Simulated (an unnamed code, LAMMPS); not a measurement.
# Glassy 57SiO2-27Al2O3-16BaO (mol %) (149 atoms): cheaper and dearer calculations compared, part 2 of 3

Aim: see how far forces, energy, pressure and gap of glassy 57SiO2-27Al2O3-16BaO (mol %) (149 atoms) move when the settings change, and what each change costs. A setting counts as converged where the r.m.s. difference of forces stays under 1 % of the r.m.s. force.

unnamed code; Kohn-Sham DFT, PBE, PAW (set soft_2), plane waves.

The cell: 25 Si, 24 Al, 7 Ba and 93 O. The quench rate of 25 K/ps is many orders above laboratory rates. The starting topology of bonds comes from the classical model. Only the Γ point is sampled, in a cell whose shortest periodic width is 13 Å. No spin–orbit coupling is included.

So far. Step 3 (Plane-wave single point): The r.m.s. force component of 1.3 eV/Å and the pressure of 5.1 GPa set the scale for the differences below.

## Step 4: Charge +1 (smearing 0.025 eV, spin polarised)

One electron is taken out with the atoms held, which probes the frontier levels; spin is allowed. Besides, the occupations change to fermi-dirac smearing of 0.025 eV.

Contents of input.yaml:

```yaml
crystal:
  lattice:
    - [12.514, 0.0, 0.0]
    - [0.0, 12.514, 0.0]
    - [0.0, 0.0, 12.514]
  atoms:
    [... the 149 atom lines of step 3 ...]
total_charge: 1
kpoints:
  mp_grid: { grid: [1, 1, 1] }
hamiltonian:
  xc: pbe
scf:
  occupations: { method: fermi_dirac, width: 0.025 }
output:
  forces: true
  stress: true
  populations: true
  dos:
    method: { smearing: { sigma: 0.1 } }
    de: 0.1
    projected: { site_lists: { Al: [Al], Ba: [Ba], O: [O], Si: [Si] } }
  eigenvalues: true
  write_density: true
  write_potential: true
  volumetric_format: npy
magnetization:
  spin_polarized: true
```

The run is started by

```sh
> dft run input.yaml --threads 8 --pin off --max-ram 15872MiB --backend cpu --events-out ev --progress --plain --runs-dir out
```

Numbers of over 12 decimals in the logs are rounded to 6 here.

The log of the run:

```text
[...]
Crystal: 149 atoms, lattice volume = 1959.695 Å³
Basis set: ecut = 420 eV, 38401 PW (Γ), exchange–correlation on 180×180×180 points (8 copies of the dense FFT grid, shifted against one another)
Bands: 549, of which v1, the nominal top of the filled ones, is band 400 counted from 1 (399 counted from 0)
Symmetry: 1 space group operations
[...]
k-points: 1
[...]
SCF iter   1: F=—  HF=-123479.455921 eV  |F-HF|=—  |Δ(HF+E_count)|=         —  Δρ=5.44e-2 (↑5.44e-2 ↓5.44e-2)  dr2=2.71e2  dr2_m=0.00e0  M=0.000 μB ∫|m|=0.000 μB  β_m=0.30  ethr=3.10e-3  ⟨swp⟩=8.0  Hψ=2910  notcnv=0  defer=125
[...]
spin=Collinear: Resta preconditioning applied to the charge; magnetization (m = ρ↑ − ρ↓) channel mixes plain (no charge-response kernel on spin).
SCF iter   2: F=—  HF=-123421.412657 eV  |F-HF|=—  |Δ(HF+E_count)|=    5.80e1  Δρ=2.72e-2 (↑2.72e-2 ↓2.72e-2)  dr2=8.70e1  dr2_m=0.00e0  M=0.000 μB ∫|m|=0.000 μB  β_m=0.44  ethr=3.10e-3  ⟨swp⟩=2.0  Hψ=1028  notcnv=0  defer=144
SCF iter   3: F=—  HF=-123399.789801 eV  |F-HF|=—  |Δ(HF+E_count)|=    2.16e1  Δρ=1.44e-2 (↑1.44e-2 ↓1.44e-2)  dr2=2.17e1  dr2_m=0.00e0  M=0.000 μB ∫|m|=0.000 μB  β_m=0.53  ethr=3.10e-3  ⟨swp⟩=3.0  Hψ=990  notcnv=0  defer=145
[...]
SCF iter  29: F=—  HF=-123395.772203 eV  |F-HF|=—  |Δ(HF+E_count)|=   4.95e-9  Δρ=6.60e-7 (↑1.65e-7 ↓6.60e-7)  dr2=1.82e-8  dr2_m=1.74e-9  M=0.916 μB ∫|m|=1.003 μB  β_m=0.34  ethr=2.82e-12  ⟨swp⟩=6.0  Hψ=4798  notcnv=0
SCF iter  30: F=-123395.772203 eV  HF=-123395.772203 eV  |F-HF|=1.51e-9  |Δ(HF+E_count)|=  2.91e-11  Δρ=2.74e-7 (↑1.12e-7 ↓2.74e-7)  dr2=3.34e-9  dr2_m=3.26e-10  M=0.916 μB ∫|m|=1.003 μB  ethr=2.27e-12  ⟨swp⟩=6.0  Hψ=4615  notcnv=0
SCF 1 converged in 30 iterations: F = -123395.772203 eV  dr2 = 3.34e-9
[...]
SCF converged after 30 iterations
Magnetization: 0.9157 μB (399.9579 up, 399.0421 down)
Absolute magnetization: 1.0034 μB (∫|ρ↑−ρ↓|, with the PAW one-centre terms)
[...]
Per-site moments (μB) at R_I (Å): [(-5.152004072006665e-5, 0.619243), (-2.1374811719702676e-5, 0.631267), (-1.4804252356745898e-5, 0.645167), (-0.000513898, 0.639079), (-1.8828006225187028e-6, 0.646033), [...]
Free energy (F): -123395.772203 eV
[...]
Internal energy: -123395.721507 eV  (E = F + TS)
E sigma→0 (E₀):  -123395.746855 eV
Entropy (-TS):   -0.050697 eV (-0.340 meV/atom)
Fermi energy:    4.442891 eV
[...]
Σ components = -123395.772203   (vs F -123395.772203, Δ=0.00e0)
--- Forces (eV/Å), atoms counted from 1 ---
  atom   1  Si    -1.03112514    -1.65671474     1.45893193
  atom   2  Si    -0.46886665    -3.02769353    -1.29911399
  atom   3  Si     2.33302189    -2.11278503     1.34893881
  atom   4  Si    -2.74807375    -0.98273318     2.38073584
[...]
atom 149  O     -0.08040477    -1.10763569     0.14206483
  max |Σ_I F_I| component: 1.24e-4 eV/Å
--- Stress (GPa, compression-positive) ---
        7.924753       0.886180       1.098121
        0.886195       5.239719      -0.583623
        1.098125      -0.583618       3.243303
  P = ⅓ Tr σ = 5.4693 GPa (54.693 kbar)
--- Band table (eV) ---
[...]
--- Löwdin populations: 149 sites ---
  site symbol       q [e]    m [muB]
     0     Si      2.2633    -0.0005
     1     Si      2.2720    -0.0003
     2     Si      2.2726    -0.0002
[...]
148      O      6.8010     0.0003
  spilling = 0.011704 (of n_electrons = 799.000000)
```

Elapsed: 92 s, on 8 threads of Arm Neoverse V2, shared host; peak memory 5.3 GiB; 12 min of CPU time.

The program notes that spin was on with no starting moments and the stability of the SCF solution was not settled.

Keys that differ from the reference: magnetization.spin_polarized = true, scf.occupations.method = "fermi_dirac", scf.occupations.width = 0.025 and total_charge = 1.

Forces differ from the reference by 158 meV/Å r.m.s., 12 % of their size. It took 92 s and 30 cycles; the reference's time can't be set against it, since the two runs asked for unlike analyses. The charged cell sits on a uniform background, and 4 levels, counted over both spins, are partly filled, with a moment of 0.92 μB; smearing, self-interaction or a start without moments can each leave the charge so.

The run gave:

```yaml
free_energy: -123395.7722 eV
free_energy_per_atom: -828.1595 eV/atom
scf_cycles: 30
pressure: 5.469 GPa
r_m_s_force_component: 1.301 eV/Å
longest_force: 5.639 eV/Å
fermi_energy: 4.443 eV
levels_partly_filled_by_over_2_per_cent: 4
total_moment: 0.9157 μB
absolute_moment: 1.003 μB
spilling_of_the_projection: 0.0117
```

Length of the force by element:

| element | coordination | atoms | mean length of the force (eV/Å) | spread | least | most |
| --- | --- | --- | --- | --- | --- | --- |
| Al | all | 24 | 1.71 | 0.835 | 0.412 | 3.72 |
| Ba | all | 7 | 0.914 | 0.263 | 0.619 | 1.37 |
| O | all | 93 | 1.95 | 1.09 | 0.466 | 5.64 |
| Si | all | 25 | 2.64 | 0.985 | 0.816 | 4.23 |

Löwdin charges by element (they lack the spilled electrons, 0.063 e an atom on average):

| element | coordination | atoms | mean charge (e) | spread | least | most |
| --- | --- | --- | --- | --- | --- | --- |
| Al | all | 24 | 1.32 | 0.0504 | 1.21 | 1.42 |
| Ba | all | 7 | 1.93 | 0.0165 | 1.90 | 1.96 |
| O | all | 93 | -0.841 | 0.0461 | -0.987 | -0.756 |
| Si | all | 25 | 1.73 | 0.0238 | 1.69 | 1.78 |

Magnetic moments by element:

| element | coordination | atoms | mean moment (μB) | spread | least | most |
| --- | --- | --- | --- | --- | --- | --- |
| Al | all | 24 | -1.0e-4 | 2.0e-4 | -7.0e-4 | 0 |
| Ba | all | 7 | 0 | 1.0e-4 | -2.0e-4 | 0 |
| O | all | 93 | 0.0076 | 0.0191 | 0 | 0.112 |
| Si | all | 25 | -1.0e-4 | 2.0e-4 | -6.0e-4 | 0 |

States in the cell by windows of 1 eV, zero at the Fermi level; the larger projections on atomic orbitals stand beside the total:

| from (eV) | to (eV) | total up | total down | O p |
| --- | --- | --- | --- | --- |
| -10 | -9 | 2.4 | 2.4 | 3.2 |
| -9 | -8 | 6.2 | 6.2 | 8.5 |
| -8 | -7 | 10.0 | 10.0 | 14.1 |
| -7 | -6 | 16.8 | 16.8 | 25.1 |
| -6 | -5 | 22.3 | 22.3 | 34.3 |
| -5 | -4 | 34.1 | 33.9 | 54.2 |
| -4 | -3 | 40.2 | 40.1 | 68.5 |
| -3 | -2 | 48.6 | 48.3 | 87.9 |
| -2 | -1 | 53.9 | 53.8 | 101.2 |
| -1 | 0 | 44.2 | 44.0 | 84.6 |
| 0 | 1 | 0.2 | 1.2 | 1.3 |
| 1 | 3 | 0.0 | 0.0 | 0.0 |
| 3 | 4 | 0.3 | 0.3 | 0.0 |
| 4 | 5 | 2.7 | 2.7 | 0.2 |

Between -26 and -10 eV lie 232 more states.

The levels nearest the highest filled one (over half full), pooled over k-points and spins:

| level less the highest filled one (eV) | occupation |
| --- | --- |
| -0.114 | 0.99 |
| -0.0969 | 0.98 |
| -0.095 | 0.979 |
| -0.0724 | 0.949 |
| -0.0121 | 0.627 |
| 0 | 0.509 |
| 4.05 | 0 |
| 4.05 | 0 |
| 4.49 | 0 |
| 4.49 | 0 |
| 4.95 | 0 |
| 4.95 | 0 |

Spin density in the ab plane at fractional z = 0.277, with atoms of Si and Al and Ba and O within 0.2 Å of it.

Values in units of 1e-3 e/Å³, 13 rows by 16 columns, each cell a mean:
```
 2.3  1.4  0.0  0.3  0.3  0.0  0.0  0.0  0.0  0.1  0.2  0.0  0.0  0.0  0.0  0.0
 2.2  1.8  0.0  0.0  0.0  0.0  0.0  0.0  0.0  0.0  0.0  0.0  0.0  0.0  0.0  0.0
 0.0  0.0  0.0  0.0  0.0  0.0  0.0  0.0  0.0  0.0  0.0  0.0  0.0  0.0  0.0  0.1
 0.0  0.0  0.0  0.0  0.0  0.0  0.0  0.1  0.0  0.0  0.0  0.0  0.1  0.0  0.0  0.0
 0.0  0.0  0.0  0.0  0.0  0.0  0.1  0.2  0.0  0.0  0.0  0.0  0.0  0.0  0.0  0.0
 0.0  0.0  0.0  0.0  0.0  0.0  0.0  0.0  0.0  0.0  0.0  0.0  0.0  0.0  0.0  0.0
 0.3  1.0  0.2  0.0  0.0  0.0  0.1  0.1  0.0  0.0  0.0  0.0  0.1  1.1  0.7  0.0
 0.0  0.2  0.0  0.0  0.0  0.0  0.0  0.1  0.0  0.0  0.0  0.0  0.0  0.2  0.1  0.0
 0.0  0.0  0.0  0.0  0.0  0.0  0.0  0.0  0.0  0.0  0.0  0.0  0.0  0.0  0.0  0.0
 0.0  0.0  0.1  0.0  0.0  0.0  0.0  0.0  0.0  0.0  0.0  0.0  0.2  0.1  0.0  0.0
 0.0  0.1  0.1  0.0  0.0  0.0  0.0  0.0  0.0  0.0  0.0  0.0  0.1  0.1  0.0  0.0
-0.1  0.1  0.2  0.0  0.0  0.0  0.0  0.0  0.0  0.0  0.0  0.0  0.3  5.2  4.9  0.3
-0.1 -0.1  0.0  0.2  0.3  0.0  0.0  0.0  0.0  0.0  0.0  0.0  0.1  1.6  3.2  0.2
```
Columns run along a (12.5 Å), rows up along b (12.5 Å). Atoms in or near the plane, at fractional coordinates: Si at (0.08, 0.35), Si at (0.14, 0.59), Si at (0.11, 0.03), Al at (0.91, 0.94), Ba at (0.42, 0.13), O at (0.27, 0.57), O at (0.08, 0.47), O at (0.64, 0.94), O at (0.44, 0.67), O at (0.88, 0.08), O at (0.85, 0.48).

Electrostatic potential energy in the ab plane at fractional z = 0.277, with atoms of Si and Al and Ba and O within 0.2 Å of it. With pseudopotentials it is smooth inside the atoms' cores, unlike the true potential.

Ten even steps from '0' (-40 eV) to '9' (11 eV), each cell a mean:
```
87533687789999999999841389998756657
74468999999999999999720179998657766
87789999999988999999876799999866667
99999999998666689999999999999988889
99999999997566578999999999999999999
99999999997666679999999999999999999
99889999998877646899999999767999999
98646889999998201699999998202899999
99742247888987423799999998534899999
99720005313642257999999998644689999
99741136201410027899999998644689999
97324788877742258999999999875227999
95002899999987789999999999994015999
87336999999999999999999999999768999
74114799999999999999999999999999998
61001689999999999999999999999999988
54114789999999999999999999999999843
78778999999998888999999999999988754
99999999999886567889999999999877788
99999999998752113689999999999866789
99999999998630001478999999999866889
98765789998741012578999999999401599
87300268899875456789999999999511599
86200155479998888999998999999866788
```
Columns run along a (12.5 Å; values clipped at the 3rd and 97th percentile), rows up along b (12.5 Å). Atoms in or near the plane, at fractional coordinates: Si at (0.08, 0.35), Si at (0.14, 0.59), Si at (0.11, 0.03), Al at (0.91, 0.94), Ba at (0.42, 0.13), O at (0.27, 0.57), O at (0.08, 0.47), O at (0.64, 0.94), O at (0.44, 0.67), O at (0.88, 0.08), O at (0.85, 0.48).

## Step 5: Own harder PAW set (930 eV)

Another set of potentials is tried, to see how much of the result hangs on them. The valence count goes from 800 to 992 electrons, so the frozen core changes too. Besides, the cutoff goes from 420 to 930 eV.

This step: Kohn-Sham DFT, PBE, PAW (dft set), plane waves (unnamed code).

input.yaml, the sections that differ from step 4:

```yaml
hamiltonian:
  xc: pbe
  pseudopotentials: { kind: paw, source: dft }
scf:
  occupations: { method: fixed }
output:
  forces: true
  stress: true
  populations: true
  dos:
    method: { smearing: { sigma: 0.08 } }
    de: 0.1
    projected: { site_lists: { Al: [Al], Ba: [Ba], O: [O], Si: [Si] } }
  eigenvalues: true
# crystal, kpoints: as in step 4
# total_charge: removed
# magnetization: removed
```

The log of the run:

```text
[...]
Crystal: 149 atoms, lattice volume = 1959.695 Å³
Basis set: ecut = 930 eV, 126131 PW (Γ), exchange–correlation on 288×288×288 points (8 copies of the dense FFT grid, shifted against one another)
Bands: 645, of which v1, the nominal top of the filled ones, is band 496 counted from 1 (495 counted from 0)
Symmetry: 1 space group operations
[...]
k-points: 1
[...]
SCF iter   1: F=—  HF=-168802.098586 eV  |F-HF|=—  |Δ(HF+E_count)|=         —  Δρ=1.03e-1  dr2=2.23e2  ethr=3.10e-3  ⟨swp⟩=6.0  Hψ=2507  notcnv=0  defer=147
[...]
SCF iter  12: F=—  HF=-168729.429820 eV  |F-HF|=—  |Δ(HF+E_count)|=   1.43e-6  Δρ=3.08e-6  dr2=1.78e-7  ethr=1.26e-10  ⟨swp⟩=2.0  Hψ=820  notcnv=0  defer=147
SCF iter  13: F=-168729.429820 eV  HF=-168729.429820 eV  |F-HF|=4.08e-8  |Δ(HF+E_count)|=   1.65e-7  Δρ=2.25e-6  dr2=7.29e-8  ethr=1.01e-11  ⟨swp⟩=23.0  Hψ=5101  notcnv=0
SCF 1 converged in 13 iterations: F = -168729.429820 eV  dr2 = 7.29e-8
[...]
SCF converged after 13 iterations
Free energy (F): -168729.429820 eV
[...]
Internal energy: -168729.429820 eV  (E = F + TS)
E sigma→0 (E₀):  -168729.429820 eV
Fermi energy:    5.525148 eV
[...]
Σ components = -168729.429820   (vs F -168729.429820, Δ=0.00e0)
--- Forces (eV/Å), atoms counted from 1 ---
  atom   1  Si    -0.88428242    -1.86805383     1.47318067
  atom   2  Si    -0.67238261    -2.83326361    -1.58195607
  atom   3  Si     2.21064925    -2.31871224     1.26420634
  atom   4  Si    -3.17634047    -1.30573490     2.85348032
[...]
atom 149  O      0.06477735    -0.70522328     0.01120744
  max |Σ_I F_I| component: 6.11e-5 eV/Å
--- Stress (GPa, compression-positive) ---
        7.576802       0.851455       1.077595
        0.851455       4.748839      -0.562391
        1.077595      -0.562391       2.905542
  P = ⅓ Tr σ = 5.0771 GPa (50.771 kbar)
--- Band table (eV) ---
[...]
--- Löwdin populations: 149 sites ---
  site symbol       q [e]
     0     Si      2.2086
     1     Si      2.2202
     2     Si      2.2205
[...]
148      O      6.7968
  spilling = 0.009356 (of n_electrons = 992.000000)
```

Run time: 1.9 min. Hardware: 8 threads; peak memory 10 GiB.

Keys that differ from the reference: hamiltonian.pseudopotentials.kind = "paw" and hamiltonian.pseudopotentials.source = "dft".

Forces differ from the reference by 7.4 meV/Å r.m.s., 0.56 % of their size; the pressure by -0.035 GPa and the gap by +0.0093 eV. It took 1.9 min and 13 cycles; the reference's time can't be set against it, since the two runs asked for unlike analyses.

## Step 6: Cutoff 300 eV

A lower cutoff means fewer plane waves; the question is what that does to the forces. It goes from 420 to 300 eV.

This step: Kohn-Sham DFT, PBE, PAW (set soft_2), plane waves (unnamed code).

input.yaml, the sections that differ from step 5:

```yaml
hamiltonian:
  xc: pbe
output:
  forces: true
  stress: true
  populations: true
  dos:
    method: { smearing: { sigma: 0.1 } }
    de: 0.1
    projected: { site_lists: { Al: [Al], Ba: [Ba], O: [O], Si: [Si] } }
  eigenvalues: true
basis:
  ecutwfc: "300 eV"
# crystal, kpoints, scf: as in step 5
```

The log of the run:

```text
Warning: basis.ecutwfc = 300 eV is below the records' recommended 420 eV, and the density's cutoff is lower with it unless basis.ecutrho_ratio is high enough to keep the records' density cutoff: compare with a run at a higher cutoff
[...]
Crystal: 149 atoms, lattice volume = 1959.695 Å³
Basis set: ecut = 300 eV, 23031 PW (Γ), exchange–correlation on 144×144×144 points (8 copies of the dense FFT grid, shifted against one another)
Bands: 549, of which v1, the nominal top of the filled ones, is band 400 counted from 1 (399 counted from 0)
Symmetry: 1 space group operations
[...]
k-points: 1
[...]
SCF iter   1: F=—  HF=-123347.587456 eV  |F-HF|=—  |Δ(HF+E_count)|=         —  Δρ=1.79e-2  dr2=1.57e0  ethr=1.77e-3  ⟨swp⟩=5.0  Hψ=1989  notcnv=0  defer=147
[...]
SCF iter  10: F=-123347.688625 eV  HF=-123347.688625 eV  |F-HF|=1.45e-8  |Δ(HF+E_count)|=   3.81e-8  Δρ=9.26e-7  dr2=1.75e-8  ethr=1.25e-11  ⟨swp⟩=19.0  Hψ=4433  notcnv=0
SCF 1 converged in 10 iterations: F = -123347.688625 eV  dr2 = 1.75e-8
[...]
SCF converged after 10 iterations
Free energy (F): -123347.688625 eV
[...]
Internal energy: -123347.688625 eV  (E = F + TS)
E sigma→0 (E₀):  -123347.688625 eV
Fermi energy:    5.107742 eV
[...]
--- Forces (eV/Å), atoms counted from 1 ---
  atom   1  Si    -0.86316458    -1.84550276     1.43897898
  atom   2  Si    -0.65690036    -2.82607922    -1.57066580
  atom   3  Si     2.21520924    -2.30131580     1.26125012
  atom   4  Si    -3.17276957    -1.32684185     2.91367519
  atom   5  Si     0.37307389     0.14265885    -0.79008373
  atom   6  Si    -0.30253248     2.02779576     1.33526891
  atom   7  Si     1.45004692    -1.24429015     1.86532968
  atom   8  Si     0.13109950    -0.32784888     1.29224684
  atom   9  Si     1.38138649    -1.04480338     2.81163509
  atom  10  Si     0.64317146     1.99490281     0.14119676
  atom  11  Si     1.78872097    -2.03120952     1.88084281
  atom  12  Si     0.35791957     0.71076278     1.10588929
  atom  13  Si     2.22806505     2.05144645    -1.91205420
  atom  14  Si     1.39346678     0.18996961    -1.79178400
[...]
atom 148  O      0.15834953    -0.12740415     4.62429736
  atom 149  O      0.11759160    -0.74417956    -0.02565467
  max |Σ_I F_I| component: 8.33e-4 eV/Å
--- Stress (GPa, compression-positive) ---
        7.641927       0.889418       1.076119
        0.889432       4.902877      -0.541263
        1.076123      -0.541256       3.050905
  P = ⅓ Tr σ = 5.1986 GPa (51.986 kbar)
--- Band table (eV) ---
[...]
--- Löwdin populations: 149 sites ---
  site symbol       q [e]
     0     Si      2.2517
     1     Si      2.2598
     2     Si      2.2605
[...]
148      O      6.8189
  spilling = 0.011045 (of n_electrons = 800.000000)
```

Elapsed: 18 s, on 8 threads; peak memory 2 GiB.

The program notes that the cutoff lies under the one recommended for these potentials.

Forces differ from the reference by 37 meV/Å r.m.s., 2.8 % of their size, over a tolerance of 1 %; the energy by +291 meV/atom, the pressure by +0.086 GPa and the gap by -0.034 eV. The setting is coarser than the default on purpose.

## Step 7: Cutoff 200 eV

A lower cutoff means fewer plane waves; the question is what that does to the forces. It goes from 420 to 200 eV.

input.yaml: that of step 6 with these lines changed.

```diff
@@ -18,3 +18,3 @@
   dos:
-    method: { smearing: { sigma: 0.1 } }
+    method: { smearing: { sigma: 0.15 } }
     de: 0.1
@@ -23,2 +23,2 @@
 basis:
-  ecutwfc: "300 eV"
+  ecutwfc: "200 eV"
```

The log of the run:

```text
[...]
Crystal: 149 atoms, lattice volume = 1959.695 Å³
Basis set: ecut = 200 eV, 12557 PW (Γ), exchange–correlation on 120×120×120 points (8 copies of the dense FFT grid, shifted against one another)
Bands: 549, of which v1, the nominal top of the filled ones, is band 400 counted from 1 (399 counted from 0)
Symmetry: 1 space group operations
[...]
k-points: 1
[...]
SCF iter   1: F=—  HF=-122801.499513 eV  |F-HF|=—  |Δ(HF+E_count)|=         —  Δρ=1.35e-1  dr2=1.43e2  ethr=1.77e-3  ⟨swp⟩=5.0  Hψ=1989  notcnv=0  defer=147
[...]
SCF iter  11: F=-122753.377154 eV  HF=-122753.377154 eV  |F-HF|=6.88e-9  |Δ(HF+E_count)|=   1.24e-7  Δρ=1.40e-6  dr2=2.89e-8  ethr=1.25e-11  ⟨swp⟩=16.0  Hψ=3839  notcnv=0
SCF 1 converged in 11 iterations: F = -122753.377154 eV  dr2 = 2.89e-8
[...]
SCF converged after 11 iterations
Free energy (F): -122753.377154 eV
[...]
Internal energy: -122753.377154 eV  (E = F + TS)
E sigma→0 (E₀):  -122753.377154 eV
Fermi energy:    5.292653 eV
[...]
--- Forces (eV/Å), atoms counted from 1 ---
  atom   1  Si    -0.73563193    -1.47077337     0.79486453
  atom   2  Si    -0.52203538    -2.16832728    -1.44026391
  atom   3  Si     1.82691879    -2.23141814     1.08474133
  atom   4  Si    -2.48495569    -0.98690762     2.23277388
  atom   5  Si     0.76921052     0.36923397    -0.38560299
  atom   6  Si    -0.55306607     1.78524799     0.86986924
  atom   7  Si     1.39383761    -1.34428285     1.38158375
  atom   8  Si    -0.29146546    -0.80167489     1.24656549
  atom   9  Si     1.56743022    -1.28246682     2.21784547
  atom  10  Si     0.54441474     1.48503766     0.31527711
  atom  11  Si     1.79809067    -1.69444965     1.47707552
  atom  12  Si     0.36955699     0.50433202     1.14326872
  atom  13  Si     2.00241872     1.67054984    -1.55774823
  atom  14  Si     1.78001412     0.26869637    -1.17408873
[...]
atom 148  O      0.65780894     0.53927823     3.86327454
  atom 149  O      0.34876761    -0.67416613    -0.23484542
  max |Σ_I F_I| component: 8.90e-3 eV/Å
--- Stress (GPa, compression-positive) ---
       11.441715       0.674816       0.881462
        0.674832       9.690545      -0.202603
        0.881461      -0.202600       7.834179
  P = ⅓ Tr σ = 9.6555 GPa (96.555 kbar)
--- Band table (eV) ---
[...]
--- Löwdin populations: 149 sites ---
  site symbol       q [e]
     0     Si      2.1878
     1     Si      2.1932
     2     Si      2.1969
[...]
148      O      6.8646
  spilling = 0.009461 (of n_electrons = 800.000000)
```

The job ended after 13 s (8 threads; peak memory 1.4 GiB; 93 s of CPU time).

Forces differ from the reference by 415 meV/Å r.m.s., 31 % of their size, far over a tolerance of 1 %; the energy by +4280 meV/atom, the pressure by +4.5 GPa and the gap by -0.47 eV. The setting is coarser than the default on purpose.

(Continued in part 3 of 3.)

[Logs are printed without paths, hosts, clocks, repeated set-up lines and the standing remarks that a program may print on its own settings, such as how far it seeks lower states.]

[Hosts, paths, dates, database ids (printed as entryN), source tags and the programs' standing remarks are cut or masked in the printed files.]
